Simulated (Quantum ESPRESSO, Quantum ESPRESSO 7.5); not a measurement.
## 2H-WSeTe, 1 layer: a series in biaxial strain

What law, if any, do the results for 2H-WSeTe, 1 layer follow against biaxial strain?

Main program and level: Quantum ESPRESSO 7.5; plane-wave DFT, PBE, GBRV ultrasoft pseudopotentials.

### Step 1. Starting point

The cell holds 3 atoms: 1 Te, 1 W and 1 Se. Its edges and angles: a = 3.435 Å, b = 3.435 Å, c = 18.858 Å, α = 90.0°, β = 90.0°, γ = 120.0°. It derives from WSeTe. Vacuum lies along c.

Set-up: Cell and atoms are first relaxed; each strained cell is then held and the atoms relax in it. A periodic run with 15 Å of vacuum in the starting cell and a dipole correction gives the vacuum levels, and bands follow along a path. The bands are repeated with spin-orbit coupling and fully relativistic files.

Members -2, -1, 0, 1 and 2 took the same steps and show in the table alone.

This sheet is a model structure: its symmetry is held, and its stability is not tested here.

### Step 2. Variable-cell relaxation of the reference

What the set-up leaves free in this member is relaxed.

File ref.relax.in:

```
&control
  prefix = 'ref.relax'
  outdir = './out'
  pseudo_dir = './pseudo'
  nstep = 80
  forc_conv_thr = 0.0004
  calculation = 'vc-relax'
  etot_conv_thr = 1e-06
/
&system
  ibrav = 0
  nat = 3
  ntyp = 3
  ecutwfc = 50
  ecutrho = 250
  occupations = 'smearing'
  smearing = 'fd'
  degauss = 0.004
/
&electrons
  conv_thr = 1e-09
  mixing_beta = 0.4
  electron_maxstep = 120
  mixing_mode = 'plain'
/
&ions
/
&cell
  cell_dofree = '2Dxy'
  press_conv_thr = 0.3
/
ATOMIC_SPECIES
  Te  127.6000  te_pbe_v1.uspp.F.UPF
  W   183.8400  w_pbe_v1.2.uspp.F.UPF
  Se  78.9710  se_pbe_v1.uspp.F.UPF
CELL_PARAMETERS angstrom
  3.43500000000000 0.00000000000000 0.00000000000000
  -1.71750000000000 2.97479726199955 0.00000000000000
  0.00000000000000 0.00000000000000 18.85754675610717
ATOMIC_POSITIONS crystal
  Te  0.333333333300 0.666666666700 0.397718754035
  W   0.000000000000 0.000000000000 0.506849237077
  Se  0.333333333300 0.666666666700 0.602281245965
K_POINTS automatic
  12 12 1 0 0 0
```

On the command line:

```console
$ OMP_NUM_THREADS=1 mpirun -n 4 pw.x -nk 4 -in ref.relax.in > ref.relax.out
```

The program printed:

```text
Program PWSCF v.7.5 starts
[citation notice left out]

     Parallel version (MPI & OpenMP), running on       4 processor cores
     Number of MPI processes:                 4
     Threads/MPI process:                     1

     MPI processes distributed on     1 nodes
[...]
Current dimensions of program PWSCF are:
     Max number of different atomic species (ntypx) = 10
     Max number of k-points (npk) =  40000
     Max angular momentum in pseudopotentials (lmaxx) =  4
     Message from routine setup:
     using ibrav=0 with symmetry is DISCOURAGED, use correct ibrav instead

     K-points division:     npool     =       4
     Subspace diagonalization in iterative solution of the eigenvalue problem:
     a serial algorithm will be used

     G-vector sticks info
     --------------------
     sticks:   dense  smooth     PW     G-vecs:    dense   smooth      PW
     Sum         733     583    163                86855    62255    9945

     Using Slab Decomposition

     bravais-lattice index     =            0
     lattice parameter (alat)  =       6.4912  a.u.
     unit-cell volume          =    1300.3669 (a.u.)^3
     number of atoms/cell      =            3
     number of atomic types    =            3
     number of electrons       =        26.00
     number of Kohn-Sham states=           17
     kinetic-energy cutoff     =      50.0000  Ry
     charge density cutoff     =     250.0000  Ry
     scf convergence threshold =      1.0E-09
     mixing beta               =       0.4000
     number of iterations used =            8  plain     mixing
     energy convergence thresh.=      1.0E-06
     force convergence thresh. =      4.0E-04
     press convergence thresh. =      3.0E-01
     Exchange-correlation= SLA  PW   PBE  PBE
                           (   1   4   3   4   0   0   0)
     nstep                     =           80

     celldm(1)=   6.491209  celldm(2)=   0.000000  celldm(3)=   0.000000
     celldm(4)=   0.000000  celldm(5)=   0.000000  celldm(6)=   0.000000

     crystal axes: (cart. coord. in units of alat)
               a(1) = (   1.000000   0.000000   0.000000 )
               a(2) = (  -0.500000   0.866025   0.000000 )
               a(3) = (   0.000000   0.000000   5.489824 )

     reciprocal axes: (cart. coord. in units 2 pi/alat)
               b(1) = (  1.000000  0.577350 -0.000000 )
               b(2) = (  0.000000  1.154701  0.000000 )
               b(3) = (  0.000000 -0.000000  0.182155 )

     PseudoPot. # 1 for Te read from file:
     ./pseudo/te_pbe_v1.uspp.F.UPF
     Pseudo is Ultrasoft + core correction, Zval =  6.0
     Generated by new atomic code, or converted to UPF format
     Using radial grid of  891 points,  5 beta functions with:
                l(1) =   0
                l(2) =   0
                l(3) =   1
                l(4) =   1
                l(5) =   2
     Q(r) pseudized with  6 coefficients,  rinner =    1.800   1.800   1.800
                                                       1.800   1.800

     PseudoPot. # 2 for W  read from file:
     ./pseudo/w_pbe_v1.2.uspp.F.UPF
     Pseudo is Ultrasoft + core correction, Zval = 14.0
     Generated by new atomic code, or converted to UPF format
     Using radial grid of  923 points,  8 beta functions with:
                l(1) =   0
                l(2) =   0
                l(3) =   0
                l(4) =   1
                l(5) =   1
                l(6) =   2
                l(7) =   2
                l(8) =   3
     Q(r) pseudized with  6 coefficients,  rinner =    1.350   1.350   1.350
                                                       1.350   1.350   1.350
                                                       1.350

     PseudoPot. # 3 for Se read from file:
     ./pseudo/se_pbe_v1.uspp.F.UPF
     Pseudo is Ultrasoft + core correction, Zval =  6.0
     Generated by new atomic code, or converted to UPF format
     Using radial grid of  877 points,  6 beta functions with:
                l(1) =   0
                l(2) =   0
                l(3) =   1
                l(4) =   1
                l(5) =   2
                l(6) =   2
     Q(r) pseudized with  8 coefficients,  rinner =    1.300   1.300   1.300
                                                       1.300   1.300

     atomic species   valence    mass     pseudopotential
     Te                6.00   127.60000     Te( 1.00)
     W                14.00   183.84000     W ( 1.00)
     Se                6.00    78.97100     Se( 1.00)

      6 Sym. Ops. (no inversion) found

   Cartesian axes

     site n.     atom                  positions (alat units)
         1        Te     tau(   1) = (  -0.0000000   0.5773503   2.1834061  )
         2        W      tau(   2) = (   0.0000000   0.0000000   2.7825133  )
         3        Se     tau(   3) = (  -0.0000000   0.5773503   3.3064183  )

     number of k points=    19  Fermi-Dirac smearing, width (Ry)=  0.0040
                       cart. coord. in units 2pi/alat
        k(    1) = (   0.0000000   0.0000000   0.0000000), wk =   0.0138889
        k(    2) = (   0.0000000   0.0962250   0.0000000), wk =   0.0833333
        k(    3) = (   0.0000000   0.1924501   0.0000000), wk =   0.0833333
        k(    4) = (   0.0000000   0.2886751   0.0000000), wk =   0.0833333
        k(    5) = (   0.0000000   0.3849002   0.0000000), wk =   0.0833333
        k(    6) = (   0.0000000   0.4811252   0.0000000), wk =   0.0833333
        k(    7) = (   0.0000000  -0.5773503   0.0000000), wk =   0.0416667
        k(    8) = (   0.0833333   0.1443376   0.0000000), wk =   0.0833333
        k(    9) = (   0.0833333   0.2405626   0.0000000), wk =   0.1666667
        k(   10) = (   0.0833333   0.3367877   0.0000000), wk =   0.1666667
[...]
k(   19) = (   0.3333333   0.5773503   0.0000000), wk =   0.0277778

     Dense  grid:    86855 G-vectors     FFT dimensions: (  36,  36, 180)

     Smooth grid:    62255 G-vectors     FFT dimensions: (  30,  30, 162)

     Estimated max dynamical RAM per process >     229.05 MB

     Estimated total dynamical RAM >     852.57 MB

     Initial potential from superposition of free atoms

     starting charge      25.8994, renormalised to      26.0000

     negative rho (up, down):  6.325E-02 0.000E+00
     Starting wfcs are   21 randomized atomic wfcs

     total cpu time spent up to now is        1.7 secs

     per-process dynamical memory:    90.0 Mb

     Self-consistent Calculation

     iteration #  1     ecut=    50.00 Ry     beta= 0.40
     Davidson diagonalization with overlap
[...]
ewald contribution        =     269.33915880 Ry

     convergence has been achieved in   9 iterations

     negative rho (up, down):  6.841E-02 0.000E+00

     Forces acting on atoms (cartesian axes, Ry/au):

     atom    1 type  1   force =     0.00000000    0.00000000    0.03969774
     atom    2 type  2   force =     0.00000000   -0.00000000   -0.00355302
     atom    3 type  3   force =     0.00000000   -0.00000000   -0.03614472

     Total force =     0.053805     Total SCF correction =     0.000064

     Computing stress (Cartesian axis) and pressure

     negative rho (up, down):  6.841E-02 0.000E+00
          total   stress  (Ry/bohr**3)                   (kbar)     P=      -13.80
  -0.00003581   0.00000000  -0.00000000           -5.27        0.00       -0.00
   0.00000000  -0.00003581   0.00000000            0.00       -5.27        0.00
   0.00000000   0.00000000  -0.00020980            0.00        0.00      -30.86

     Energy error            =      1.0E-02 Ry
     Gradient error          =      4.0E-02 Ry/Bohr
     Cell gradient error     =      5.3E+00 kbar

     number of scf cycles    =   3
     number of bfgs steps    =   2

     enthalpy           old  =    -229.2853565418 Ry
     enthalpy           new  =    -229.2955135303 Ry

     CASE: enthalpy          _new < enthalpy          _old

     new trust radius        =       0.1401715199 bohr
     new conv_thr            =       0.0000000010 Ry

     new unit-cell volume =   1270.54544 a.u.^3 (   188.27541 Ang^3 )
     density =      3.44332 g/cm^3

CELL_PARAMETERS (angstrom)
   3.395383929   0.000000000   0.000000000
  -1.697691964   2.940488738   0.000000000
   0.000000000   0.000000000  18.857546756

ATOMIC_POSITIONS (crystal)
Te               0.3333333333        0.6666666667        0.4063662077
W               -0.0000000000       -0.0000000000        0.5070889710
Se               0.3333333333        0.6666666667        0.5933940584

[...]
NEW-OLD atomic charge density approx. for the potential
     New effective cutoffs (rho, wfc):  255.56   51.17

     negative rho (up, down):  6.801E-02 0.000E+00

     total cpu time spent up to now is       54.8 secs

     per-process dynamical memory:   135.0 Mb

[...]
!    total energy              =    -229.30017329 Ry
[...]
Total force =     0.008567     Total SCF correction =     0.000063
[...]
number of bfgs steps    =   3
[...]
new trust radius        =       0.0186089564 bohr
[...]
!    total energy              =    -229.30050461 Ry
[...]
Total force =     0.003831     Total SCF correction =     0.000025
[...]
number of bfgs steps    =   4
[...]
new trust radius        =       0.0167758153 bohr
[...]
!    total energy              =    -229.30074433 Ry
[...]
Total force =     0.006130     Total SCF correction =     0.000016
[...]
number of bfgs steps    =   5
[...]
new trust radius        =       0.0184533968 bohr
[...]
!    total energy              =    -229.30096998 Ry
[...]
Total force =     0.006585     Total SCF correction =     0.000008
[...]
number of bfgs steps    =   6
[...]
new trust radius        =       0.0276800952 bohr
[...]
!    total energy              =    -229.30119988 Ry
[...]
Total force =     0.004699     Total SCF correction =     0.000011
[...]
number of bfgs steps    =   7
[...]
new trust radius        =       0.0181036016 bohr
[...]
!    total energy              =    -229.30125852 Ry
[...]
Total force =     0.001471     Total SCF correction =     0.000013
[...]
number of bfgs steps    =   8
[...]
new trust radius        =       0.0016836336 bohr
[...]
!    total energy              =    -229.30126027 Ry
[...]
Total force =     0.000460     Total SCF correction =     0.000008
[...]
number of bfgs steps    =   9
[...]
new trust radius        =       0.0006332334 bohr
[...]
Self-consistent Calculation

     iteration #  1     ecut=    50.00 Ry     beta= 0.40
     Davidson diagonalization with overlap
     ethr =  1.00E-06,  avg # of iterations =  2.0

     Threshold (ethr) on eigenvalues was too large:
     Diagonalizing with lowered threshold

     Davidson diagonalization with overlap
     ethr =  1.95E-10,  avg # of iterations =  5.4

     negative rho (up, down):  6.750E-02 0.000E+00

     total cpu time spent up to now is      166.8 secs

     total energy              =    -229.30126045 Ry
     estimated scf accuracy    <       0.00000010 Ry

[...]
iteration #  7     ecut=    50.00 Ry     beta= 0.40
[...]
negative rho (up, down):  6.750E-02 0.000E+00

[...]
End of self-consistent calculation

          k = 0.0000 0.0000 0.0000 (  7839 PWs)   bands (ev):

   -73.4924 -37.7035 -37.6254 -37.6254 -13.4611 -11.9908  -5.2793  -1.7071
    -1.6733  -1.6733  -0.3151  -0.3151   0.3453   3.3522   3.3522   4.0399
     4.0399

          k =-0.0000 0.0961 0.0000 (  7817 PWs)   bands (ev):

   -73.4921 -37.7017 -37.6348 -37.6276 -13.3759 -11.9179  -5.1588  -2.0763
    -1.6325  -1.6190  -0.4548  -0.4370   0.3356   3.0852   3.3957   3.4814
     3.9638

          k =-0.0000 0.1922 0.0000 (  7771 PWs)   bands (ev):

   -73.4911 -37.6969 -37.6605 -37.6338 -13.1365 -11.7006  -4.8198  -2.7060
    -1.9666  -1.5401  -0.7697  -0.6385   0.1642   2.5773   2.9979   3.2078
     4.0746

          k =-0.0000 0.2883 0.0000 (  7761 PWs)   bands (ev):

   -73.4898 -37.6957 -37.6900 -37.6421 -12.7934 -11.3462  -4.3719  -3.4454
    -2.6711  -1.6631  -1.1014  -0.5872  -0.2108   2.2152   2.8623   3.1936
     4.3372

          k =-0.0000 0.3843 0.0000 (  7748 PWs)   bands (ev):

   -73.4885 -37.7304 -37.6835 -37.6505 -12.4310 -10.8865  -4.5284  -3.6915
    -3.4401  -1.9198  -1.3223  -0.4965  -0.3433   2.2760   2.6387   3.5936
     4.5238

          k =-0.0000 0.4804 0.0000 (  7760 PWs)   bands (ev):

   -73.4876 -37.7557 -37.6787 -37.6566 -12.1524 -10.4319  -5.2374  -4.1224
    -3.3480  -2.1183  -1.4119  -0.4665  -0.1479   2.5386   2.5886   3.8233
     4.6101

[...]
the Fermi energy is     1.1954 ev

!    total energy              =    -229.30126050 Ry
     estimated scf accuracy    <          4.8E-12 Ry
     smearing contrib. (-TS)   =      -0.00000002 Ry
     internal energy E=F+TS    =    -229.30126048 Ry

     The total energy is F=E-TS. E is the sum of the following terms:
     one-electron contribution =    -833.26767621 Ry
     hartree contribution      =     417.36210844 Ry
     xc contribution           =     -85.40696282 Ry
     ewald contribution        =     272.01127012 Ry

     convergence has been achieved in   7 iterations

     negative rho (up, down):  6.750E-02 0.000E+00

     Forces acting on atoms (cartesian axes, Ry/au):

     atom    1 type  1   force =     0.00000000    0.00000000   -0.00000196
     atom    2 type  2   force =    -0.00000000    0.00000000    0.00000131
     atom    3 type  3   force =     0.00000000    0.00000000    0.00000065

     Total force =     0.000002     Total SCF correction =     0.000011
     SCF correction compared to forces is large: reduce conv_thr to get better values

     Computing stress (Cartesian axis) and pressure

     negative rho (up, down):  6.750E-02 0.000E+00
          total   stress  (Ry/bohr**3)                   (kbar)     P=       -0.19
  -0.00000004   0.00000000   0.00000000
```

Wall time 3.4 min (4 MPI ranks of Arm Neoverse V2, shared host); peak memory 1.1 GiB; 14 min of CPU time.

Step by step:

| step | energy less that of the first step (eV) | largest force (eV/Å) | volume (Å³) |
| --- | --- | --- | --- |
| 1 | 0.0000 | 2.2357 | 192.69 |
| 2 | -0.1793 | 1.6465 | 191.24 |
| 3 | -0.3175 | 1.0207 | 189.81 |
| 4 | -0.3809 | 0.1772 | 188.28 |
| 5 | -0.3854 | 0.0804 | 188.98 |
| 6 | -0.3886 | 0.1222 | 189.87 |
| 7 | -0.3917 | 0.1377 | 190.85 |
| 8 | -0.3948 | 0.0976 | 192.33 |
| 9 | -0.3956 | 0.0274 | 193.29 |
| 10 | -0.3957 | 0.0085 | 193.30 |
| 11 | -0.3957 | 0.0001 | 193.26 |
| 12 | -0.3958 | 0.0001 | 193.26 |

| cell as run | before | after | change |
| --- | --- | --- | --- |
| a (Å) | 3.435 | 3.440 | +0.1 % |
| b (Å) | 3.435 | 3.440 | +0.1 % |

The atoms that moved most (Å, along periodic axes as changes of fractional coordinates times the final cell, across vacuum about the mean position):

| atom | dx | dy | dz | length |
| --- | --- | --- | --- | --- |
| Se3 | 0.000 | 0.000 | -0.176 | 0.176 |
| Te1 | 0.000 | 0.000 | 0.175 | 0.175 |

Final coordinates:

```cif
data_structure
_symmetry_space_group_name_H-M 'P 1'
_symmetry_Int_Tables_number 1
_cell_length_a 3.4401
_cell_length_b 3.4401
_cell_length_c 18.8575
_cell_angle_alpha 90.000
_cell_angle_beta 90.000
_cell_angle_gamma 120.000
_cell_volume 193.26
loop_
_atom_site_label
_atom_site_type_symbol
_atom_site_fract_x
_atom_site_fract_y
_atom_site_fract_z
_atom_site_occupancy
Te1 Te 0.33333 0.66667 0.40702 1
W2 W 0.00000 0.00000 0.50688 1
Se3 Se 0.33333 0.66667 0.59294 1
```

 The last row is no step: it is a fresh SCF in the final cell with a new plane-wave basis, -0 meV from the row before.

Read from the output:

| Property | Result |
| --- | --- |
| free energy | -3119.8028 eV |
| Fermi energy | 1.195 eV |

[end of part 1 of 8]

[Logs are printed without paths, hosts, clocks, repeated set-up lines and the standing remarks that a program may print on its own settings, such as how far it seeks lower states.]

[Hosts, paths, dates, database ids (printed as entryN), source tags and the programs' standing remarks are cut or masked in the printed files.]

[Maps of the electrostatic potential energy from the unnamed code leave out the sawtooth potential of an applied field or a dipole correction, so their vacuum need not be flat; planar profiles and work functions include it.]
